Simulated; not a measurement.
# Dielectric response of BaF2 (110) films, part 2 of 4

Wanted: ε of fluorite BaF2 (110) by finite fields on slabs, and the band edges against the vacuum where run.

Plane-wave DFT, PBEsol, built-in PAW.

So far, gap on the k-mesh (eV): step 2 (relaxation, 12 atoms, units 4) 5.76; step 3 (applied field, field 0.1 V/Å) 5.41.

## (4) Single point, 12 atoms, units 4, field -0.1 V/Å

input.yaml

```yaml
crystal:
  lattice:
    - [4.38406204, 0.0, 0.0]
    - [0.0, 6.2, 0.0]
    - [0.0, 0.0, 24.576093065]
  atoms:
    - { symbol: Ba, position: [0.5, 0.5, 0.3759340283] }
    - { symbol: F, position: [0.0, 0.729312581, 0.3716040115] }
    - { symbol: F, position: [0.0, 0.270687419, 0.3716040115] }
    - { symbol: Ba, position: [0.0, 0.0, 0.4519050593] }
    - { symbol: F, position: [0.5, 0.2493797742, 0.4573063208] }
    - { symbol: F, position: [0.5, 0.7506202258, 0.4573063208] }
    - { symbol: Ba, position: [0.5, 0.5, 0.5480949417] }
    - { symbol: F, position: [0.0, 0.7493797751, 0.5426936792] }
    - { symbol: F, position: [0.0, 0.2506202249, 0.5426936792] }
    - { symbol: Ba, position: [0.0, 0.0, 0.6240659722] }
    - { symbol: F, position: [0.5, 0.2293125811, 0.6283959878] }
    - { symbol: F, position: [0.5, 0.7706874189, 0.6283959878] }
kpoints:
  mp_grid: { grid: [6, 4, 1] }
hamiltonian:
  xc: pbesol
scf:
  occupations: { method: fixed }
  convergence: { dr2_threshold: 1.0e-10 }
efield:
  axis: 3
  dipole_correction: true
  ramp_position: 0.97
  ramp_width: 0.06
  amplitude: -0.1
output:
  write_potential: true
  write_density: true
  volumetric_format: npy
```

Launch:

```
dft run input.yaml --threads 4 --pin off --max-ram 8192MiB --backend cpu --events-out ev --progress --plain --runs-dir out
```

Numbers of over 12 decimals in the logs are rounded to 6 here.

Output:

```text
[...]
Crystal: 12 atoms, lattice volume = 668.007 Å³
Basis set: ecut = 420 eV, 13069 PW (Γ)
Bands: 60, of which v1, the nominal top of the filled ones, is band 48 counted from 1 (47 counted from 0)
Symmetry: 4 space group operations
k-points: 12 of 24
[...]
k-point 0: bands = [... 44 lower, -3.1948, -3.1405, -3.0416, -2.9162, 2.4925, 3.0880, 3.3489, 3.9941, ... 8 higher]
  k-point 1: bands = [... 44 lower, -3.2451, -3.1927, -3.0091, -2.9934, 2.7399, 3.3512, 3.6048, 4.1114, ... 8 higher]
  k-point 2: bands = [... 44 lower, -3.2489, -3.2293, -3.0425, -2.9809, 3.2229, 3.6582, 3.8075, 4.2675, ... 8 higher]
  k-point 11: bands = [... 44 lower, -3.2503, -3.2191, -3.2127, -3.1149, 4.2563, 4.2626, 4.4962, 4.7606, ... 8 higher]
[key lines of the parts left out:]
SCF converged after 13 iterations
Free energy (F): -29876.978168 eV
Fermi energy:    -2.914404 eV
Dipole field:    D = -0.021207 V/Å  (p = -0.078289 e·Å, saw-weighted, corrected)
```

Elapsed: 13 s, on 4 threads of Intel Xeon 6975P-C (Granite Rapids), shared host; peak memory 1.4 GiB.

The dipole is -0.0783 e·Å, and the gap on the mesh 5.407 eV.

## (5) Response with the atoms held, 12 atoms, units 4

This step: plane-wave DFT, PBEsol, built-in PAW; response to a field along the normal, atoms held.

The two fields give this film's response with the atoms held: the electronic part.

Numbers from this step:

| Item | Value |
| --- | --- |
| equivalent conductor thickness p/(ε₀AE) | 5.212 Å |
| distance between the outer atoms | 6.311 Å |
| thickness | 8.768 Å |

Local field over the applied field, running mean. From the potentials at -0.1 and 0.1 V/Å; running mean over 2.192 Å, taken twice. Local field over applied field against z:

z (Å), local field over applied field and a bar from the least value:
```
        5      0.998 ##############################
        6      0.984 #############################
        7      0.897 #########################
        8      0.694 ###############
        9      0.483 #####
       10      0.391 
       11      0.400 
       12      0.425 ##
       13      0.417 #
       14      0.391 
       15      0.413 #
       16      0.562 ########
       17      0.791 ####################
       18      0.948 ###########################
       19      0.994 ##############################
       20      0.999 ##############################
```

Electrons, planar mean, per unit field. The induced electron density by z:

z (Å), induced electron density (e/Å³ per V/Å) and a bar from the least value:
```
      4.5    0.00000 ##############
      5.0    0.00000 ##############
      5.5    0.00001 ##############
      6.0    0.00003 ###############
      6.5    0.00011 ###############
      7.0    0.00035 ################
      7.5    0.00105 ####################
      8.0    0.00255 ############################
      8.5    0.00301 ##############################
      9.0    0.00029 ################
      9.5   -0.00077 ##########
     10.0   -0.00105 #########
     10.5    0.00146 ######################
     11.0   -0.00002 ##############
     11.5   -0.00079 ##########
     12.0   -0.00188 #####
     12.5    0.00147 ######################
     13.0    0.00127 #####################
     13.5    0.00034 ################
     14.0   -0.00152 #######
     14.5    0.00065 ##################
     15.0    0.00120 #####################
     15.5   -0.00040 ############
     16.0   -0.00270 #
     16.5   -0.00280 
     17.0   -0.00123 ########
     17.5   -0.00042 ############
     18.0   -0.00013 ##############
     18.5   -0.00004 ##############
     19.0   -0.00001 ##############
     19.5    0.00000 ##############
     20.0    0.00000 ##############
```

By hand: between -0.1 and 0.1 V/Å the dipole changes by 0.1566 e·Å, a slope of 0.7829 e·Å²/V. A perfect conductor of thickness t has p = ε₀AEt, so t = 180.95 × 0.7829 / 27.181 = 5.21 Å (e/ε₀ = 180.95 V·Å, A in Å²).

The induced dipole is that of a conductor 5.21 Å thick.

## (6) Relaxing in the field, 12 atoms, field 0.05 V/Å

This step: plane-wave DFT, PBEsol, built-in PAW.

Now the atoms may follow the field. A weak field makes forces of meV/Å to tens of meV/Å, so the force tolerance is set well below the usual one.

Changes to input.yaml since step 4:

```diff
@@ -30,3 +30,6 @@
   ramp_width: 0.06
-  amplitude: -0.1
+  amplitude: 0.05
+relax:
+  f_tol: 0.0006
+  max_steps: 70
 output:
```

Output:

```text
[...]
Crystal: 12 atoms, lattice volume = 668.007 Å³
Basis set: ecut = 420 eV, 13069 PW (Γ), exchange–correlation on 60×90×360 points (8 copies of the dense FFT grid, shifted against one another)
Bands: 60, of which v1, the nominal top of the filled ones, is band 48 counted from 1 (47 counted from 0)
Symmetry: 4 space group operations
k-points: 12 of 24
[...]
SCF iter   1: F=—  HF=-29884.794205 eV  |F-HF|=—  |Δ(HF+E_count)|=         —  Δρ=5.56e-2  dr2=2.46e1  ethr=3.10e-3  p=0.071 e·Å  D=1.91e-2 V/Å  ΔV_dip=-0.47 eV  dr2_dipole=6.05e-4  V_vac-E_F(+/−)=13.87/13.22 eV  ⟨swp⟩=6.8  Hψ=2685  notcnv=0  defer=118
[...]
SCF iter  13: F=-29876.975029 eV  HF=-29876.975029 eV  |F-HF|=2.55e-11  |Δ(HF+E_count)|=  1.60e-10  Δρ=5.31e-8  dr2=7.93e-12  ethr=1.00e-12  p=0.039 e·Å  D=1.06e-2 V/Å  ΔV_dip=-0.26 eV  dr2_dipole=5.07e-16  V_vac-E_F(+/−)=6.89/6.03 eV  ⟨swp⟩=6.0  Hψ=3390  notcnv=0
SCF 1 converged in 13 iterations: F = -29876.975029 eV  dr2 = 7.93e-12
[...]
relax step   1: F+E_penalty+E_count = -29876.97502942 eV  Δ(F+E_penalty+E_count) = +0.000e0 eV  max|allowed force component| = 5.489e-2 eV/Å  Δτ_max = 0.0000 Å  (13 SCF iters, accepted)
[...]
SCF iter   9: F=-29876.971400 eV  HF=-29876.971400 eV  |F-HF|=8.00e-11  |Δ(HF+E_count)|=  4.62e-10  Δρ=1.38e-7  dr2=8.55e-11  ethr=1.00e-12  p=0.119 e·Å  D=3.23e-2 V/Å  ΔV_dip=-0.79 eV  dr2_dipole=7.22e-13  V_vac-E_F(+/−)=6.56/6.23 eV  ⟨swp⟩=6.2  Hψ=3652  notcnv=0
SCF 2 converged in 9 iterations: F = -29876.971400 eV  dr2 = 8.55e-11
[...]
relax step   2: F+E_penalty+E_count = -29876.97140015 eV  Δ(F+E_penalty+E_count) = +3.629e-3 eV  max|allowed force component| = 1.482e-1 eV/Å  Δτ_max = 0.0171 Å  (9 SCF iters, rejected (line search))
SCF iter   1: F=—  HF=-29876.977855 eV  |F-HF|=—  |Δ(HF+E_count)|=         —  Δρ=3.35e-4  dr2=4.09e-3  ethr=4.40e-5  p=0.119 e·Å  D=3.23e-2 V/Å  ΔV_dip=-0.79 eV  dr2_dipole=2.11e-3  V_vac-E_F(+/−)=6.58/6.25 eV  ⟨swp⟩=5.3  Hψ=1434  notcnv=0  defer=120
[...]
SCF iter   9: F=-29876.975562 eV  HF=-29876.975562 eV  |F-HF|=4.00e-11  |Δ(HF+E_count)|=  6.08e-10  Δρ=8.98e-8  dr2=3.87e-11  ethr=1.00e-12  p=0.060 e·Å  D=1.64e-2 V/Å  ΔV_dip=-0.40 eV  dr2_dipole=3.36e-14  V_vac-E_F(+/−)=6.87/6.15 eV  ⟨swp⟩=6.0  Hψ=3626  notcnv=0
SCF 3 converged in 9 iterations: F = -29876.975562 eV  dr2 = 3.87e-11
relax step   3: F+E_penalty+E_count = -29876.97556208 eV  Δ(F+E_penalty+E_count) = -5.327e-4 eV  max|allowed force component| = 5.394e-4 eV/Å  Δτ_max = 0.0045 Å  (9 SCF iters, accepted)
NSCF: frozen V_eff on 12 k-points
the band table was solved once a step of the walk had ended and its energy, with any forces and stress, was formed, with the checks that follow a solve (4471 applications of the Hamiltonian). They found nothing against the state; the energy, forces and stress were not computed again (output.eigenvalues in the input reference)
[...]
SCF converged after 9 iterations
[...]
Free energy (F): -29876.975562 eV
[...]
Internal energy: -29876.975562 eV  (E = F + TS)
E sigma→0 (E₀):  -29876.975562 eV
Fermi energy:    -3.025701 eV
Dipole field:    D = 0.016373 V/Å  (p = 0.060443 e·Å, saw-weighted, corrected)
Work function:   not extracted (applied field tilts the vacuum); planar V_es + V_field profile in the machine report
[...]
--- Forces (eV/Å), atoms counted from 1 ---
  atom   1  Ba     0.00000000    -0.00000000    -0.00010827
  atom   2  F      0.00000000     0.00006706    -0.00019920
  atom   3  F      0.00000000    -0.00006706    -0.00019920
  atom   4  Ba     0.00000000    -0.00000000    -0.00053966
  atom   5  F      0.00000000    -0.00037031     0.00008187
  atom   6  F      0.00000000     0.00037031     0.00008187
  atom   7  Ba     0.00000000     0.00000000     0.00002667
  atom   8  F      0.00000000     0.00018065     0.00031468
  atom   9  F      0.00000000    -0.00018065     0.00031468
  atom  10  Ba     0.00000000    -0.00000000    -0.00015796
  atom  11  F      0.00000000    -0.00010256     0.00019073
  atom  12  F      0.00000000     0.00010256     0.00019073
  max |Σ_I F_I| component: 3.07e-6 eV/Å
--- Band table (eV; the first three rows and the last of 12) ---
  k-point 0: bands = [... 44 lower, -3.1815, -3.1526, -3.0561, -3.0257, 2.6968, 2.9206, 3.5795, 4.0381, ... 8 higher]
  k-point 1: bands = [... 44 lower, -3.1482, -3.1247, -3.1198, -3.0976, 2.9605, 3.1586, 3.8502, 4.1956, ... 8 higher]
  k-point 2: bands = [... 44 lower, -3.1604, -3.1363, -3.1199, -3.0915, 3.4424, 3.6035, 3.8982, 4.0716, ... 8 higher]
  k-point 11: bands = [... 44 lower, -3.3301, -3.3275, -3.2317, -3.2090, 4.2866, 4.2938, 4.6751, 4.7735, ... 8 higher]
--- Relaxed structure (3 steps of the walk, 2 accepted, 0 SCFs on fresh bases) ---
  F+E_penalty+E_count = -29876.97556208 eV   max|allowed force component| = 5.394e-4 eV/Å
  atoms:
    - { symbol: Ba, position: [0.5, 0.500000, 0.376117] }
    - { symbol: F, position: [0, 0.729389, 0.371485] }
    - { symbol: F, position: [0, 0.270611, 0.371485] }
    - { symbol: Ba, position: [0, 0, 0.452015] }
    - { symbol: F, position: [0.5, 0.249241, 0.457295] }
    - { symbol: F, position: [0.5, 0.750759, 0.457295] }
    - { symbol: Ba, position: [0.5, 0.500000, 0.548222] }
    - { symbol: F, position: [0, 0.749461, 0.542669] }
    - { symbol: F, position: [0, 0.250539, 0.542669] }
    - { symbol: Ba, position: [0, 0, 0.624219] }
    - { symbol: F, position: [0.5, 0.229203, 0.628264] }
    - { symbol: F, position: [0.5, 0.770797, 0.628264] }
```

The job ended after 23 s (4 threads; peak memory 1.3 GiB; 85 s of CPU time).

Hardly anything moved in the relaxation; the energy changed by under 0.2 meV an atom.

This step gave:

```yaml
gap_on_the_k_mesh: 5.722 eV
dipole_along_the_normal: 0.06044 e·Å
```

The relaxation took 3 steps and lowered the energy by 5.3e-4 eV; the largest force on the free atoms ends at 5.4e-4 eV/Å.

The dipole is 0.0604 e·Å, and the gap on the mesh 5.722 eV.

## (7) Field on, atoms free, 12 atoms, field -0.05 V/Å

The opposite sign, again from the field-free geometry; the difference of the two cancels what relaxes without a field.

Changes to input.yaml since step 6:

```diff
@@ -30,3 +30,3 @@
   ramp_width: 0.06
-  amplitude: 0.05
+  amplitude: -0.05
 relax:
```

Output:

```text
[...]
Crystal: 12 atoms, lattice volume = 668.007 Å³
Basis set: ecut = 420 eV, 13069 PW (Γ), exchange–correlation on 60×90×360 points (8 copies of the dense FFT grid, shifted against one another)
Bands: 60, of which v1, the nominal top of the filled ones, is band 48 counted from 1 (47 counted from 0)
Symmetry: 4 space group operations
k-points: 12 of 24
[...]
- { symbol: Ba, position: [0.0, 0, 0.451778] }
    - { symbol: F, position: [0.5, 0.249461, 0.457331] }
    - { symbol: F, position: [0.5, 0.750539, 0.457331] }
    - { symbol: Ba, position: [0.5, 0.500000, 0.547985] }
    - { symbol: F, position: [0.0, 0.749241, 0.542705] }
    - { symbol: F, position: [0.0, 0.250759, 0.542705] }
    - { symbol: Ba, position: [0.0, 0, 0.623883] }
    - { symbol: F, position: [0.5, 0.229389, 0.628515] }
    - { symbol: F, position: [0.5, 0.770611, 0.628515] }
[key lines of the parts left out:]
SCF converged after 9 iterations
Free energy (F): -29876.975562 eV
Fermi energy:    -3.025701 eV
Dipole field:    D = -0.016373 V/Å  (p = -0.060443 e·Å, saw-weighted, corrected)
```

The job ended after 26 s (4 threads; peak memory 1.3 GiB).

Hardly anything moved in the relaxation; the energy changed by under 0.2 meV an atom.

The relaxation took 3 steps and lowered the energy by 5.3e-4 eV; the largest force on the free atoms ends at 5.4e-4 eV/Å.

The dipole is -0.0604 e·Å, and the gap on the mesh 5.722 eV.

## (8) Response with the atoms relaxed, 12 atoms, units 4

This step: plane-wave DFT, PBEsol, built-in PAW; response to a field along the normal, atoms relaxed.

The two relaxed runs give the static response.

Numbers from this step:

```
equivalent conductor thickness p/(ε₀AE) : 8.048 Å
```

Local field over the applied field, running mean. From the potentials at -0.05 and 0.05 V/Å; running mean over 2.192 Å, taken twice. The local field over applied field by z:

z (Å), local field over applied field and a bar from the least value:
```
      4.5      1.000 ##############################
      5.0      0.999 ##############################
      5.5      0.996 ##############################
      6.0      0.994 ##############################
      6.5      0.960 #############################
      7.0      0.864 ##########################
      7.5      0.743 #######################
      8.0      0.535 #################
      8.5      0.299 ##########
      9.0      0.155 ######
      9.5      0.008 ##
     10.0     -0.056 
     10.5      0.013 ##
     11.0      0.080 ####
     11.5      0.163 ######
     12.0      0.257 #########
     12.5      0.265 #########
     13.0      0.178 #######
     13.5      0.090 ####
     14.0      0.025 ##
     14.5     -0.049 
     15.0     -0.014 #
     15.5      0.133 #####
     16.0      0.273 #########
     16.5      0.498 ################
     17.0      0.717 ######################
     17.5      0.848 ##########################
     18.0      0.947 #############################
     18.5      0.993 ##############################
     19.0      0.996 ##############################
     19.5      0.998 ##############################
     20.0      1.000 ##############################
```

The induced dipole is that of a conductor 8.05 Å thick.

## (9) Relaxing the slab, 18 atoms, units 6

This step: plane-wave DFT, PBEsol, built-in PAW.

System of this step: BaF2 (110), 6 units. The cell holds 18 atoms: 6 Ba and 12 F. Its edges and angles: a = 4.384 Å, b = 6.200 Å, c = 28.960 Å, α = 90.0°, β = 90.0°, γ = 90.0°. It derives from BaF2 (fluorite BaF2). Vacuum lies along c.

The next thickness, treated alike, so that differences show the interior and the faces cancel.

input.yaml

```yaml
crystal:
  lattice:
    - [4.38406204, 0.0, 0.0]
    - [0.0, 6.2, 0.0]
    - [0.0, 0.0, 28.9601551084]
  atoms:
    - { symbol: Ba, position: [0.5, 0.5, 0.3107718162] }
    - { symbol: F, position: [0.0, 0.75, 0.3107718162] }
    - { symbol: F, position: [0.0, 0.25, 0.3107718162] }
    - { symbol: Ba, position: [0.0, 0.0, 0.3864630897] }
    - { symbol: F, position: [0.5, 0.25, 0.3864630897] }
    - { symbol: F, position: [0.5, 0.75, 0.3864630897] }
    - { symbol: Ba, position: [0.5, 0.5, 0.4621543632] }
    - { symbol: F, position: [0.0, 0.75, 0.4621543632] }
    - { symbol: F, position: [0.0, 0.25, 0.4621543632] }
    - { symbol: Ba, position: [0.0, 0.0, 0.5378456368] }
    - { symbol: F, position: [0.5, 0.25, 0.5378456368] }
    - { symbol: F, position: [0.5, 0.75, 0.5378456368] }
    - { symbol: Ba, position: [0.5, 0.5, 0.6135369103] }
    - { symbol: F, position: [0.0, 0.75, 0.6135369103] }
    - { symbol: F, position: [0.0, 0.25, 0.6135369103] }
    - { symbol: Ba, position: [0.0, 0.0, 0.6892281838] }
    - { symbol: F, position: [0.5, 0.25, 0.6892281838] }
    - { symbol: F, position: [0.5, 0.75, 0.6892281838] }
kpoints:
  mp_grid: { grid: [6, 4, 1] }
hamiltonian:
  xc: pbesol
scf:
  occupations: { method: fixed }
  convergence: { dr2_threshold: 1.0e-09 }
efield:
  axis: 3
  dipole_correction: true
  ramp_position: 0.97
  ramp_width: 0.06
relax:
  f_tol: 0.003
  max_steps: 100
output:
  eigenvalues: true
  write_potential: true
  write_density: true
  volumetric_format: npy
  elf: true
```

Output:

```text
[...]
Crystal: 18 atoms, lattice volume = 787.171 Å³
Basis set: ecut = 420 eV, 15419 PW (Γ), exchange–correlation on 60×90×400 points (8 copies of the dense FFT grid, shifted against one another)
Bands: 90, of which v1, the nominal top of the filled ones, is band 72 counted from 1 (71 counted from 0)
Symmetry: 4 space group operations
k-points: 12 of 24
[...]
- { symbol: F, position: [0.500000, 0.751852, 0.537705] }
    - { symbol: Ba, position: [0.500000, 0.5, 0.614189] }
    - { symbol: F, position: [1.0323013529469778e-18, 0.749480, 0.610833] }
    - { symbol: F, position: [9.506802575288358e-19, 0.250520, 0.610833] }
    - { symbol: Ba, position: [3.3589583406709044e-18, 0, 0.680068] }
    - { symbol: F, position: [0.500000, 0.229333, 0.682999] }
    - { symbol: F, position: [0.500000, 0.770667, 0.682999] }
[key lines of the parts left out:]
SCF converged after 7 iterations
Free energy (F): -44816.183365 eV
Fermi energy:    -2.017202 eV
Dipole field:    D = 0.000000 V/Å  (p = 0.000000 e·Å, saw-weighted, corrected)
Work function:   Φ+ = 6.4609 eV   Φ− = 6.4609 eV
```

Run time: 94 s. Hardware: 4 threads; peak memory 2 GiB.

Step by step:

```tsv
step	energy less that of the first step (eV)	largest force component (eV/Å)
1	0.0000	0.8972
2	-0.2660	0.5980
3	-0.3974	0.0580
4	-0.3999	0.0396
5	-0.4000	0.0340
6	-0.4003	0.0009
```

Forces are held to the 4 operations that the run works with; a distortion that breaks them can't arise in this run.

The atoms that moved most (Å):

```tsv
atom	dx	dy	dz	length
Ba1	0.000	0.000	0.265	0.265
Ba16	0.000	0.000	-0.265	0.265
F18	0.000	0.128	-0.180	0.221
F17	0.000	-0.128	-0.180	0.221
F3	0.000	0.128	0.180	0.221
F2	0.000	-0.128	0.180	0.221
F15	0.000	0.003	-0.078	0.078
F14	0.000	-0.003	-0.078	0.078
```

The relaxation took 6 steps and lowered the energy by 0.40 eV; the largest force on the free atoms ends at 9.1e-4 eV/Å.

The gap is 5.75 eV, with the valence edge 6.46 eV and the conduction edge 0.71 eV under the upper vacuum level.

(Part 2 of 4 ends here.)

[Logs are printed without paths, hosts, clocks, repeated set-up lines and the standing remarks that a program may print on its own settings, such as how far it seeks lower states.]

[Hosts, paths, dates, database ids (printed as entryN), source tags and the programs' standing remarks are cut or masked in the printed files.]

[Maps of the electrostatic potential energy from the program leave out the sawtooth potential of an applied field or a dipole correction, so their vacuum need not be flat; planar profiles and work functions include it.]
